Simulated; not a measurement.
# Calculated records

```xyz
5
Lattice="2.949 0.000 0.000 -1.474 2.554 0.000 0.000 0.000 23.562" Properties=species:S:1:pos:R:3 subject="Mo2NOS MXene monolayer in a perpendicular field" method="plane-wave DFT, PBE-D3(BJ), built-in PAW (and 1 further level or step)" program="unnamed code" settings_of_one_run="cutoff 420 eV, 18×18×1 k-mesh, smearing width 0.02585 eV, 1 layers, stack Mo2NOS MXene monolayer" cost="4 runs, 2.4 min in all on 2 threads of AMD EPYC 9R14 (Zen 4), shared host (the runs of this entry)" notes="The program’s warnings: xc potential rough in thin density. There is no gap over 0.03 eV, with or without the field. The first relaxation ran with spin and lost its moment, and the later runs have none; other magnetic states were not tried. Spin-orbit coupling is left out, which matters for the bands of elements this heavy. The MXene’s terminations sit over the metal atoms of its far layer; the site over carbon or nitrogen, which some compounds prefer, was not run." gap_without_field="none" work_function_upper_face="6.33 eV" step_between_the_vacuum_levels="1.28 eV" equivalent_conductor_thickness_atoms_held="7.13 Å"
S     0.000    1.702    9.000
Mo    1.474    0.851   10.649
N     0.000    0.000   12.102
Mo    0.000    1.702   13.411
O     1.474    0.851   14.562
```

[Logs are printed without paths, hosts, clocks, repeated set-up lines and the standing remarks that a program may print on its own settings, such as how far it seeks lower states.]

[Hosts, paths, dates, database ids (printed as entryN), source tags and the programs' standing remarks are cut or masked in the printed files.]

[Maps of the electrostatic potential energy from the program leave out the sawtooth potential of an applied field or a dipole correction, so their vacuum need not be flat; planar profiles and work functions include it.]
